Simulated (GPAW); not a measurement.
# 1T-MnS2 monolayer in an electric field, part 3 of 3

Aim: the dipole that a field along the normal induces in 1T-MnS2 monolayer.

GPAW 26.7.0; GPAW, PAW setups; layer in a repeated cell with vacuum, relaxation of atoms and in-plane cell (the session's first sound run).

So far. Step 8 (Field on): The dipole is now 0.0251 e Å, against -1.8e-4 in the run without a field.

## (9) Field on

Level of this step: GPAW, PAW setups; slab in vacuum (GPAW).

The input, run.py:

```python
import json
import numpy as np
from ase import Atoms
from gpaw import GPAW, PW
from gpaw.external import ConstantElectricField

slab = Atoms(
    ['S', 'Mn', 'S'],
    positions=[
        [1.67188, 0.96526, 9.00000],
        [-0.00000, 0.00000, 10.32404],
        [0.00000, 1.93052, 11.64808]],
    cell=[[3.34375, 0.0, 0.0], [-1.67188, 2.89577, 0.0], [0.0, 0.0, 20.6481]],
    pbc=[True, True, False],
    magmoms=[0.0, 4.0, 0.0])

slab.calc = GPAW(mode=PW(400), xc='PBE', kpts={'size': (12, 12, 1), 'gamma': True},
                 occupations={'name': 'fermi-dirac', 'width': 0.05}, nbands='160%',
                 convergence={'density': 1e-05}, maxiter=200,
                 poissonsolver={'dipolelayer': 'xy'},
                 external=ConstantElectricField(0.2, [0, 0, 1]),
                 symmetry={'tolerance': 1e-3}, txt='slab.txt')
result = {}
energy = slab.get_potential_energy()
fermi = slab.calc.get_fermi_level()
v = slab.calc.get_electrostatic_potential().mean((0, 1)) - fermi
n = slab.calc.get_pseudo_density().mean((0, 1))
L = slab.cell[2, 2]
z = np.arange(len(v)) * L / len(v)
low, high = slab.positions[:, 2].min(), slab.positions[:, 2].max()
below, above = np.interp([low - 6.8, high + 6.8], z, v)
slopes = [np.interp(x, z, np.gradient(v, z)) for x in (low - 6.8, high + 6.8)]
eps = np.array([[slab.calc.get_eigenvalues(k, s) for k in range(len(slab.calc.get_ibz_k_points()))]
                for s in range(slab.calc.get_number_of_spins())]) - fermi
top, bottom = eps[eps < 0].max(), eps[eps > 0].min()
dipole = slab.get_dipole_moment()[2]
print(f'energy {energy:.4f} eV, Fermi level {fermi:.4f} eV, dipole {dipole:.5f} e A')
print(f'potential 6.8 A off the faces, from the Fermi level: lower {below:.4f} eV, upper {above:.4f} eV')
print(f'slope of the potential there: lower {slopes[0]:.5f}, upper {slopes[1]:.5f} eV/A')
print(f'nearest levels on the mesh: {top:.4f} and {bottom:.4f} eV')
print('magnetic moment', round(slab.get_magnetic_moment(), 3))
result.update(energy=energy, fermi=fermi, dipole=dipole, below=below, above=above, slopes=slopes, edges=[top, bottom],
              z=z.tolist(), v=v.tolist(), n=n.tolist(), positions=slab.positions.tolist(),
              forces=slab.get_forces(apply_constraint=False).tolist(), moments=slab.get_magnetic_moments().tolist())
json.dump(result, open('result.json', 'w'))
```

On the command line:

```console
> OMP_NUM_THREADS=1 OPENBLAS_NUM_THREADS=1 python run.py
```

The program printed:

```text
energy -19.5464 eV, Fermi level -2.6362 eV, dipole 0.05028 e A
potential 6.8 A off the faces, from the Fermi level: lower 6.2065 eV, upper 5.2668 eV
slope of the potential there: lower 0.00001, upper -0.00001 eV/A
nearest levels on the mesh: -0.0014 and 0.0021 eV
magnetic moment 2.957
```

It took 2.8 min on 1 thread of Intel Xeon Platinum 8488C (Sapphire Rapids), shared host; peak memory 0.47 GiB.

The electrostatic potential energy of an electron (without an applied field's), less the Fermi level, planar mean by z:

```
z (Å)  electrostatic potential energy of an electron (without an applied field's), less the Fermi level, planar mean (eV)
  0.0                                                                                                                5.74
  0.5                                                                                                                6.21
  1.0                                                                                                                6.21
  1.5                                                                                                                6.21
  2.0                                                                                                                6.21
  2.5                                                                                                                6.21
  3.0                                                                                                                6.21
  3.5                                                                                                                6.21
  4.0                                                                                                                6.21
  4.5                                                                                                                6.21
  5.0                                                                                                                6.21
  5.5                                                                                                                6.21
  6.0                                                                                                                6.20
  6.5                                                                                                                6.18
  7.0                                                                                                                6.11
  7.5                                                                                                                5.76
  8.0                                                                                                                4.09
  8.5                                                                                                               -3.03
  9.0                                                                                                               -16.3
  9.5                                                                                                               -7.09
 10.0                                                                                                               -8.73
 10.5                                                                                                               -10.6
 11.0                                                                                                               -6.22
 11.5                                                                                                               -15.4
 12.0                                                                                                               -8.08
 12.5                                                                                                                2.10
 13.0                                                                                                                4.62
 13.5                                                                                                                5.13
 14.0                                                                                                                5.24
 14.5                                                                                                                5.26
 15.0                                                                                                                5.27
 15.5                                                                                                                5.27
 16.0                                                                                                                5.27
 16.5                                                                                                                5.27
 17.0                                                                                                                5.27
 17.5                                                                                                                5.27
 18.0                                                                                                                5.27
 18.5                                                                                                                5.27
 19.0                                                                                                                5.27
 19.5                                                                                                                5.27
 20.0                                                                                                                5.27
 20.5                                                                                                                5.54
```

The dipole is now 0.0503 e Å, against -1.8e-4 in the run without a field.

## (10) Field on

run.py, as its differences from that of step 9:

```diff
@@ -20,3 +20,3 @@
                  poissonsolver={'dipolelayer': 'xy'},
-                 external=ConstantElectricField(0.2, [0, 0, 1]),
+                 external=ConstantElectricField(0.3, [0, 0, 1]),
                  symmetry={'tolerance': 1e-3}, txt='slab.txt')
```

The program printed:

```text
energy -19.5527 eV, Fermi level -2.6383 eV, dipole 0.07544 e A
potential 6.8 A off the faces, from the Fermi level: lower 6.4445 eV, upper 5.0346 eV
slope of the potential there: lower 0.00001, upper -0.00001 eV/A
nearest levels on the mesh: -0.0015 and 0.0020 eV
magnetic moment 2.957
```

It took 3.2 min on 1 thread; peak memory 0.46 GiB.

Table of electrostatic potential energy of an electron (without an applied field's), less the Fermi level, planar mean by z:

```
z (Å)  electrostatic potential energy of an electron (without an applied field's), less the Fermi level, planar mean (eV)
  0.0                                                                                                                5.74
  0.5                                                                                                                6.44
  1.0                                                                                                                6.44
  1.5                                                                                                                6.44
  2.0                                                                                                                6.44
  2.5                                                                                                                6.44
  3.0                                                                                                                6.44
  3.5                                                                                                                6.44
  4.0                                                                                                                6.44
  4.5                                                                                                                6.44
  5.0                                                                                                                6.44
  5.5                                                                                                                6.44
  6.0                                                                                                                6.44
  6.5                                                                                                                6.42
  7.0                                                                                                                6.34
  7.5                                                                                                                5.98
  8.0                                                                                                                4.30
  8.5                                                                                                               -2.86
  9.0                                                                                                               -16.2
  9.5                                                                                                               -7.01
 10.0                                                                                                               -8.69
 10.5                                                                                                               -10.7
 11.0                                                                                                               -6.29
 11.5                                                                                                               -15.6
 12.0                                                                                                               -8.24
 12.5                                                                                                                1.91
 13.0                                                                                                                4.40
 13.5                                                                                                                4.91
 14.0                                                                                                                5.01
 14.5                                                                                                                5.03
 15.0                                                                                                                5.03
 15.5                                                                                                                5.03
 16.0                                                                                                                5.03
 16.5                                                                                                                5.03
 17.0                                                                                                                5.03
 17.5                                                                                                                5.03
 18.0                                                                                                                5.03
 18.5                                                                                                                5.03
 19.0                                                                                                                5.03
 19.5                                                                                                                5.03
 20.0                                                                                                                5.03
 20.5                                                                                                                5.44
```

The dipole is now 0.0754 e Å, against -1.8e-4 in the run without a field.

## (11) The series

The members are put on one axis.

This step: induced dipole against applied field (GPAW 26.7.0).

Dipole along the normal against field:

```
field (V/Å)  dipole along the normal (e·Å)
     -0.200                        -0.0503
     -0.100                        -0.0251
     -0.050                        -0.0126
      0.000                        -1.8e-4
      0.050                         0.0126
      0.100                         0.0251
      0.200                         0.0503
      0.300                         0.0754
```

## (12) Outcome

- work function, both faces: 5.74 eV
- dipole along the normal: -1.8e-4 e Å
- induced dipole per field: 0.251 e Å per V/Å
- out-of-plane polarisability per area, α/(ε0 A): 4.70 Å

In words: The field induces 0.251 e Å per V/Å, a polarisable thickness α/(ε0 A) of 4.70 Å beside 2.65 Å between the outermost nuclei. A perfect conductor would give the distance between its two image planes; a dielectric of thickness t gives t(1 - 1/ε). The induced dipole is linear in the field over this range. One magnetic start was tried; another order may lie lower. The layer's cell and atoms come from the relaxation; spin-orbit coupling and temperature are left out.

[Logs are printed without paths, hosts, clocks, repeated set-up lines and the standing remarks that a program may print on its own settings, such as how far it seeks lower states.]

[Hosts, paths, dates, database ids (printed as entryN), source tags and the programs' standing remarks are cut or masked in the printed files.]
